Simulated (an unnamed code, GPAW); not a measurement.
# 1T-NbSeTe under 1T-PtSe2, AA in an electric field, part 2 of 3

Aim: the dipole that a field along the normal induces in 1T-NbSeTe under 1T-PtSe2, AA.

GPAW 26.7.0 and the unnamed code; unnamed-code plane waves; layer without images along its normal, relaxation of atoms and in-plane cell, with D3(BJ) dispersion; PAW set soft_1 (the session's first sound run).

So far. Step 2 (Relaxation): The relaxation lowered the energy of the cell by 0.558 eV.

## 3. The slab's potential

With the geometry fixed, the planar mean of the potential gives the vacuum level on each side.

This step: GPAW, PAW setups; slab in vacuum (GPAW 26.7.0).

The cell differs from the one that the last finished run ended in (c 41.421 → 26.798 Å).

run.py

```python
import json
import numpy as np
from ase import Atoms
from gpaw import GPAW, PW

slab = Atoms(
    ['Te', 'Nb', 'Se', 'Se', 'Pt', 'Se'],
    positions=[
        [1.81420, 1.04743, 9.00000],
        [0.00000, -0.00000, 10.89097],
        [-0.00000, 2.09486, 12.44778],
        [1.81420, 1.04743, 15.06857],
        [-0.00000, 0.00000, 16.41932],
        [-0.00000, 2.09486, 17.79757]],
    cell=[[3.62841, 0.0, -0.0], [-1.8142, 3.14229, 0.0], [-0.0, 0.0, 26.7976]],
    pbc=[True, True, False])

slab.calc = GPAW(mode=PW(400), xc='PBE', kpts={'size': (9, 9, 1), 'gamma': True},
                 occupations={'name': 'fermi-dirac', 'width': 0.05}, nbands='160%',
                 convergence={'density': 1e-05}, maxiter=200,
                 poissonsolver={'dipolelayer': 'xy'},
                 symmetry={'tolerance': 1e-3}, txt='slab.txt')
result = {}
energy = slab.get_potential_energy()
fermi = slab.calc.get_fermi_level()
v = slab.calc.get_electrostatic_potential().mean((0, 1)) - fermi
n = slab.calc.get_pseudo_density().mean((0, 1))
L = slab.cell[2, 2]
z = np.arange(len(v)) * L / len(v)
low, high = slab.positions[:, 2].min(), slab.positions[:, 2].max()
below, above = np.interp([low - 6.8, high + 6.8], z, v)
slopes = [np.interp(x, z, np.gradient(v, z)) for x in (low - 6.8, high + 6.8)]
eps = np.array([[slab.calc.get_eigenvalues(k, s) for k in range(len(slab.calc.get_ibz_k_points()))]
                for s in range(slab.calc.get_number_of_spins())]) - fermi
top, bottom = eps[eps < 0].max(), eps[eps > 0].min()
dipole = slab.get_dipole_moment()[2]
print(f'energy {energy:.4f} eV, Fermi level {fermi:.4f} eV, dipole {dipole:.5f} e A')
print(f'potential 6.8 A off the faces, from the Fermi level: lower {below:.4f} eV, upper {above:.4f} eV')
print(f'slope of the potential there: lower {slopes[0]:.5f}, upper {slopes[1]:.5f} eV/A')
print(f'nearest levels on the mesh: {top:.4f} and {bottom:.4f} eV')
print('magnetic moment', round(slab.get_magnetic_moment(), 3))
result.update(energy=energy, fermi=fermi, dipole=dipole, below=below, above=above, slopes=slopes, edges=[top, bottom],
              z=z.tolist(), v=v.tolist(), n=n.tolist(), positions=slab.positions.tolist(),
              forces=slab.get_forces(apply_constraint=False).tolist(), moments=slab.get_magnetic_moments().tolist())
json.dump(result, open('result.json', 'w'))
```

Run with:

```bash
$ OMP_NUM_THREADS=1 OPENBLAS_NUM_THREADS=1 python run.py
```

Output:

```text
energy -33.2663 eV, Fermi level 0.8265 eV, dipole -0.01822 e A
potential 6.8 A off the faces, from the Fermi level: lower 4.5430 eV, upper 4.8329 eV
slope of the potential there: lower -0.00001, upper 0.00000 eV/A
nearest levels on the mesh: -0.0185 and 0.1508 eV
magnetic moment 0.0
```

Numbers from this step:

```
dipole along the normal                    : -0.01822 e·Å
levels nearest the Fermi level on the mesh : -0.01848, 0.1508 eV from the Fermi level
upper work function                        : 4.833 eV
lower work function                        : 4.543 eV
```

The electrostatic potential energy of an electron (without an applied field's), less the Fermi level, planar mean by z:

z (Å), electrostatic potential energy of an electron (without an applied field's), less the Fermi level, planar mean (eV) and a bar from the least value:
```
      0.0        4.7 ##############################
      0.5        4.5 ##############################
      1.0        4.5 ##############################
      1.5        4.5 ##############################
      2.0        4.5 ##############################
      2.5        4.5 ##############################
      3.0        4.5 ##############################
      3.5        4.5 ##############################
      4.0        4.5 ##############################
      4.5        4.5 ##############################
      5.0        4.5 ##############################
      5.5        4.5 ##############################
      6.0        4.5 ##############################
      6.5        4.5 ##############################
      7.0        4.3 #############################
      7.5        3.6 ############################
      8.0        0.8 #########################
      8.5       -8.6 ##############
      9.0      -19.6 
      9.5       -9.5 ############
     10.0       -3.8 ###################
     10.5      -11.3 ##########
     11.0      -16.5 ####
     11.5       -7.5 ###############
     12.0       -8.4 ##############
     12.5      -16.1 ####
     13.0       -3.4 ####################
     13.5        2.5 ###########################
     14.0        2.4 ###########################
     14.5       -3.4 ####################
     15.0      -16.6 ####
     15.5       -9.9 ############
     16.0      -10.6 ###########
     16.5      -15.4 #####
     17.0       -8.2 ##############
     17.5      -12.3 #########
     18.0      -13.5 #######
     18.5       -0.8 #######################
     19.0        3.5 ############################
     19.5        4.5 ##############################
     20.0        4.8 ##############################
     20.5        4.8 ##############################
     21.0        4.8 ##############################
     21.5        4.8 ##############################
     22.0        4.8 ##############################
     22.5        4.8 ##############################
     23.0        4.8 ##############################
     23.5        4.8 ##############################
     24.0        4.8 ##############################
     24.5        4.8 ##############################
     25.0        4.8 ##############################
     25.5        4.8 ##############################
     26.0        4.8 ##############################
     26.5        4.8 ##############################
```

The pseudo valence density, planar mean oscillates, so the rows of the table below give means over windows of 1 Å about each position, cut where the curve ends. Its maxima inside the range that stand out by 2 % of the span (Å: e/Å³): 8.6: 0.274, 10.9: 1.06, 12.9: 0.328, 14.6: 0.310, 16.5: 1.44, 18.2: 0.321. Its minima: 9.0: 0.102, 12.4: 0.197, 13.7: 0.0922, 15.0: 0.203, 17.8: 0.198.

Table of pseudo valence density, planar mean by z; means over each step:

| z (Å) | pseudo valence density, planar mean (e/Å³) |
| --- | --- |
| 5 | 5.6e-5 |
| 6 | 8.9e-4 |
| 7 | 0.0140 |
| 8 | 0.154 |
| 9 | 0.209 |
| 10 | 0.378 |
| 11 | 0.808 |
| 12 | 0.366 |
| 13 | 0.238 |
| 14 | 0.147 |
| 15 | 0.307 |
| 16 | 0.912 |
| 17 | 0.746 |
| 18 | 0.278 |
| 19 | 0.0847 |
| 20 | 0.00486 |
| 21 | 2.9e-4 |
| 22 | 1.8e-5 |

Force by atom:

| atom | x (eV/Å) | y (eV/Å) | z (eV/Å) | size |
| --- | --- | --- | --- | --- |
| Te1 | 0.000 | 0.000 | -0.081 | 0.081 |
| Nb2 | 0.000 | 0.000 | -0.119 | 0.119 |
| Se3 | 0.000 | 0.000 | -0.057 | 0.057 |
| Se4 | 0.000 | 0.000 | 0.016 | 0.016 |
| Pt5 | 0.000 | 0.000 | 0.109 | 0.109 |
| Se6 | 0.000 | 0.000 | 0.134 | 0.134 |

The potential is flat to 6.0e-6 eV/Å where it is read, so the vacuum is wide enough. The geometry is the other program's minimum (found with a dispersion term); here the largest force on a free atom is 0.13 eV/Å.

## 4. Field on

A uniform field along the normal polarises the slab; the atoms stay fixed, so this is the electronic response alone.

Changes to run.py since step 3:

```diff
@@ -4,2 +4,3 @@
 from gpaw import GPAW, PW
+from gpaw.external import ConstantElectricField
 
@@ -21,2 +22,3 @@
                  poissonsolver={'dipolelayer': 'xy'},
+                 external=ConstantElectricField(-0.2, [0, 0, 1]),
                  symmetry={'tolerance': 1e-3}, txt='slab.txt')
```

Output:

```text
energy -33.2836 eV, Fermi level 0.8597 eV, dipole -0.15709 e A
potential 6.8 A off the faces, from the Fermi level: lower 3.4016 eV, upper 5.8948 eV
slope of the potential there: lower 0.00000, upper -0.00000 eV/A
nearest levels on the mesh: -0.0180 and 0.1438 eV
magnetic moment 0.0
```

Numbers from this step:

* dipole along the normal: -0.1571 e·Å
* levels nearest the Fermi level on the mesh: -0.01795, 0.1438 eV from the Fermi level
* potential below the slab, the applied field's own ramp left out: 3.402 eV from the Fermi level
* potential above the slab, the applied field's own ramp left out: 5.895 eV from the Fermi level

The electrostatic potential energy of an electron (without an applied field's), less the Fermi level, planar mean oscillates, so the rows of the table below give means over windows of 1 Å about each position, cut where the curve ends. Its maxima inside the range that stand out by 2 % of the span (Å: eV): 10.0: -4.40, 11.7: -6.19, 13.7: 3.04, 15.8: -7.54, 17.2: -6.68, 24.1: 5.89. Its minima: 9.0: -20.5, 10.9: -17.6, 12.4: -16.9, 15.1: -16.8, 16.4: -15.1, 17.8: -16.2.

Electrostatic potential energy of an electron (without an applied field's), less the Fermi level, planar mean against z; means over each step:

| z (Å) | electrostatic potential energy of an electron (without an applied field's), less the Fermi level, planar mean (eV) |
| --- | --- |
| 0 | 3.87 |
| 1 | 3.40 |
| 2 | 3.40 |
| 3 | 3.40 |
| 4 | 3.40 |
| 5 | 3.40 |
| 6 | 3.38 |
| 7 | 3.10 |
| 8 | -1.38 |
| 9 | -16.2 |
| 10 | -6.79 |
| 11 | -14.2 |
| 12 | -10.4 |
| 13 | -5.05 |
| 14 | 1.56 |
| 15 | -12.0 |
| 16 | -10.9 |
| 17 | -9.66 |
| 18 | -10.1 |
| 19 | 3.95 |
| 20 | 5.78 |
| 21 | 5.89 |
| 22 | 5.89 |
| 23 | 5.89 |
| 24 | 5.89 |
| 25 | 5.89 |
| 26 | 5.88 |

Force by atom:

| atom | x (eV/Å) | y (eV/Å) | z (eV/Å) | size |
| --- | --- | --- | --- | --- |
| Te1 | 0.000 | 0.000 | -0.088 | 0.088 |
| Nb2 | 0.000 | 0.000 | -0.110 | 0.110 |
| Se3 | 0.000 | 0.000 | -0.059 | 0.059 |
| Se4 | 0.000 | 0.000 | 0.012 | 0.012 |
| Pt5 | 0.000 | 0.000 | 0.108 | 0.108 |
| Se6 | 0.000 | 0.000 | 0.138 | 0.138 |

The dipole is now -0.157 e Å, against -0.018 in the run without a field.

## 5. In a field

Changes to run.py since step 4:

```diff
@@ -22,3 +22,3 @@
                  poissonsolver={'dipolelayer': 'xy'},
-                 external=ConstantElectricField(-0.2, [0, 0, 1]),
+                 external=ConstantElectricField(-0.1, [0, 0, 1]),
                  symmetry={'tolerance': 1e-3}, txt='slab.txt')
```

Output:

```text
energy -33.2715 eV, Fermi level 0.8436 eV, dipole -0.08768 e A
potential 6.8 A off the faces, from the Fermi level: lower 3.9713 eV, upper 5.3629 eV
slope of the potential there: lower 0.00001, upper -0.00000 eV/A
nearest levels on the mesh: -0.0182 and 0.1473 eV
magnetic moment 0.0
```

This step gave:

```
dipole along the normal                                         : -0.08768 e·Å
levels nearest the Fermi level on the mesh                      : -0.01822, 0.1473 eV from the Fermi level
potential below the slab, the applied field's own ramp left out : 3.971 eV from the Fermi level
potential above the slab, the applied field's own ramp left out : 5.363 eV from the Fermi level
```

Table of electrostatic potential energy of an electron (without an applied field's), less the Fermi level, planar mean by z:

| z (Å) | electrostatic potential energy of an electron (without an applied field's), less the Fermi level, planar mean (eV) |
| --- | --- |
| 0.0 | 4.67 |
| 0.5 | 3.97 |
| 1.0 | 3.97 |
| 1.5 | 3.97 |
| 2.0 | 3.97 |
| 2.5 | 3.97 |
| 3.0 | 3.97 |
| 3.5 | 3.97 |
| 4.0 | 3.97 |
| 4.5 | 3.97 |
| 5.0 | 3.97 |
| 5.5 | 3.97 |
| 6.0 | 3.96 |
| 6.5 | 3.92 |
| 7.0 | 3.75 |
| 7.5 | 3.05 |
| 8.0 | 0.248 |
| 8.5 | -9.06 |
| 9.0 | -20.0 |
| 9.5 | -9.89 |
| 10.0 | -4.18 |
| 10.5 | -11.6 |
| 11.0 | -16.8 |
| 11.5 | -7.71 |
| 12.0 | -8.56 |
| 12.5 | -16.2 |
| 13.0 | -3.49 |
| 13.5 | 2.49 |
| 14.0 | 2.46 |
| 14.5 | -3.36 |
| 15.0 | -16.5 |
| 15.5 | -9.67 |
| 16.0 | -10.4 |
| 16.5 | -15.1 |
| 17.0 | -7.84 |
| 17.5 | -11.9 |
| 18.0 | -13.1 |
| 18.5 | -0.345 |
| 19.0 | 3.99 |
| 19.5 | 5.04 |
| 20.0 | 5.28 |
| 20.5 | 5.34 |
| 21.0 | 5.36 |
| 21.5 | 5.36 |
| 22.0 | 5.36 |
| 22.5 | 5.36 |
| 23.0 | 5.36 |
| 23.5 | 5.36 |
| 24.0 | 5.36 |
| 24.5 | 5.36 |
| 25.0 | 5.36 |
| 25.5 | 5.36 |
| 26.0 | 5.36 |
| 26.5 | 5.21 |

Force by atom:

| atom | x (eV/Å) | y (eV/Å) | z (eV/Å) | size |
| --- | --- | --- | --- | --- |
| Te1 | 0.000 | 0.000 | -0.084 | 0.084 |
| Nb2 | 0.000 | 0.000 | -0.115 | 0.115 |
| Se3 | 0.000 | 0.000 | -0.059 | 0.059 |
| Se4 | 0.000 | 0.000 | 0.014 | 0.014 |
| Pt5 | 0.000 | 0.000 | 0.108 | 0.108 |
| Se6 | 0.000 | 0.000 | 0.136 | 0.136 |

The dipole is now -0.0877 e Å, against -0.018 in the run without a field.

## 6. Field on

Changes to run.py since step 5:

```diff
@@ -22,3 +22,3 @@
                  poissonsolver={'dipolelayer': 'xy'},
-                 external=ConstantElectricField(-0.1, [0, 0, 1]),
+                 external=ConstantElectricField(-0.05, [0, 0, 1]),
                  symmetry={'tolerance': 1e-3}, txt='slab.txt')
```

Output:

```text
energy -33.2680 eV, Fermi level 0.8351 eV, dipole -0.05297 e A
potential 6.8 A off the faces, from the Fermi level: lower 4.2570 eV, upper 5.0977 eV
slope of the potential there: lower 0.00000, upper -0.00001 eV/A
nearest levels on the mesh: -0.0184 and 0.1491 eV
magnetic moment 0.0
```

The electrostatic potential energy of an electron (without an applied field's), less the Fermi level, planar mean oscillates, so the rows of the table below give means over windows of 1.88 Å about each position, cut where the curve ends. Its maxima inside the range that stand out by 2 % of the span (Å: eV): 10.0: -3.89, 11.7: -5.93, 13.7: 3.01, 15.8: -7.85, 17.2: -7.20. Its minima: 9.0: -19.8, 10.9: -17.2, 12.4: -16.7, 15.1: -17.1, 16.4: -15.5, 17.8: -16.8.

The electrostatic potential energy of an electron (without an applied field's), less the Fermi level, planar mean by z; means over each step:

| z (Å) | electrostatic potential energy of an electron (without an applied field's), less the Fermi level, planar mean (eV) |
| --- | --- |
| 0.94 | 4.30 |
| 2.82 | 4.26 |
| 4.70 | 4.26 |
| 6.58 | 4.07 |
| 8.46 | -8.03 |
| 10.34 | -10.2 |
| 12.22 | -9.38 |
| 14.10 | -2.02 |
| 15.98 | -12.2 |
| 17.86 | -8.15 |
| 19.74 | 4.65 |
| 21.62 | 5.10 |
| 23.50 | 5.10 |
| 25.38 | 5.10 |

## 7. In a field

Changes to run.py since step 6:

```diff
@@ -22,3 +22,3 @@
                  poissonsolver={'dipolelayer': 'xy'},
-                 external=ConstantElectricField(-0.05, [0, 0, 1]),
+                 external=ConstantElectricField(0.05, [0, 0, 1]),
                  symmetry={'tolerance': 1e-3}, txt='slab.txt')
```

Output:

```text
energy -33.2663 eV, Fermi level 0.8180 eV, dipole 0.01648 e A
potential 6.8 A off the faces, from the Fermi level: lower 4.8293 eV, upper 4.5678 eV
slope of the potential there: lower 0.00000, upper -0.00001 eV/A
nearest levels on the mesh: -0.0186 and 0.1526 eV
magnetic moment 0.0
```

The electrostatic potential energy of an electron (without an applied field's), less the Fermi level, planar mean oscillates, so the rows of the table below give means over windows of 1.88 Å about each position, cut where the curve ends. Its maxima inside the range that stand out by 2 % of the span (Å: eV): 10.0: -3.55, 11.7: -5.75, 13.7: 3.00, 15.8: -8.06, 17.2: -7.55. Its minima: 9.0: -19.4, 10.9: -17.0, 12.4: -16.6, 15.1: -17.2, 16.4: -15.8, 17.8: -17.3.

Electrostatic potential energy of an electron (without an applied field's), less the Fermi level, planar mean against z; means over each step:

| z (Å) | electrostatic potential energy of an electron (without an applied field's), less the Fermi level, planar mean (eV) |
| --- | --- |
| 0.94 | 4.82 |
| 2.82 | 4.83 |
| 4.70 | 4.83 |
| 6.58 | 4.63 |
| 8.46 | -7.55 |
| 10.34 | -9.88 |
| 12.22 | -9.26 |
| 14.10 | -2.07 |
| 15.98 | -12.4 |
| 17.86 | -8.56 |
| 19.74 | 4.13 |
| 21.62 | 4.57 |
| 23.50 | 4.57 |
| 25.38 | 4.57 |

## 8. In a field

Changes to run.py since step 7:

```diff
@@ -22,3 +22,3 @@
                  poissonsolver={'dipolelayer': 'xy'},
-                 external=ConstantElectricField(0.05, [0, 0, 1]),
+                 external=ConstantElectricField(0.1, [0, 0, 1]),
                  symmetry={'tolerance': 1e-3}, txt='slab.txt')
```

Output:

```text
energy -33.2680 eV, Fermi level 0.8089 eV, dipole 0.05120 e A
potential 6.8 A off the faces, from the Fermi level: lower 5.1162 eV, upper 4.3037 eV
slope of the potential there: lower 0.00000, upper -0.00001 eV/A
nearest levels on the mesh: -0.0187 and 0.1543 eV
magnetic moment 0.0
```

The dipole is now 0.0512 e Å, against -0.018 in the run without a field.

## 9. Field on

Changes to run.py since step 8:

```diff
@@ -22,3 +22,3 @@
                  poissonsolver={'dipolelayer': 'xy'},
-                 external=ConstantElectricField(0.1, [0, 0, 1]),
+                 external=ConstantElectricField(0.2, [0, 0, 1]),
                  symmetry={'tolerance': 1e-3}, txt='slab.txt')
```

Output:

```text
energy -33.2767 eV, Fermi level 0.7902 eV, dipole 0.12067 e A
potential 6.8 A off the faces, from the Fermi level: lower 5.6915 eV, upper 3.7764 eV
slope of the potential there: lower -0.00000, upper -0.00001 eV/A
nearest levels on the mesh: -0.0189 and 0.1579 eV
magnetic moment 0.0
```

The electrostatic potential energy of an electron (without an applied field's), less the Fermi level, planar mean oscillates, so the rows of the table below give means over windows of 1 Å about each position, cut where the curve ends. Its maxima inside the range that stand out by 2 % of the span (Å: eV): 3.1: 5.69, 10.0: -3.04, 11.7: -5.49, 13.7: 2.97, 15.8: -8.38, 17.2: -8.07. Its minima: 9.0: -18.7, 10.9: -16.6, 12.4: -16.5, 15.1: -17.4, 16.4: -16.2, 17.8: -17.9.

Electrostatic potential energy of an electron (without an applied field's), less the Fermi level, planar mean against z; means over each step:

z (Å), electrostatic potential energy of an electron (without an applied field's), less the Fermi level, planar mean (eV) and a bar from the least value:
```
        0        5.3 #############################
        1        5.7 ##############################
        2        5.7 ##############################
        3        5.7 ##############################
        4        5.7 ##############################
        5        5.7 ##############################
        6        5.7 ##############################
        7        5.3 #############################
        8        0.7 #######################
        9      -14.4 
       10       -5.4 #############
       11      -13.3 ##
       12       -9.8 #######
       13       -4.9 ##############
       14        1.4 ########################
       15      -12.5 ###
       16      -11.9 ####
       17      -11.0 #####
       18      -11.8 ####
       19        2.0 ########################
       20        3.7 ###########################
       21        3.8 ###########################
       22        3.8 ###########################
       23        3.8 ###########################
       24        3.8 ###########################
       25        3.8 ###########################
       26        3.8 ###########################
```

The dipole is now 0.121 e Å, against -0.018 in the run without a field.

(Part 2 of 3 ends here.)

[Logs are printed without paths, hosts, clocks, repeated set-up lines and the standing remarks that a program may print on its own settings, such as how far it seeks lower states.]

[Hosts, paths, dates, database ids (printed as entryN), source tags and the programs' standing remarks are cut or masked in the printed files.]
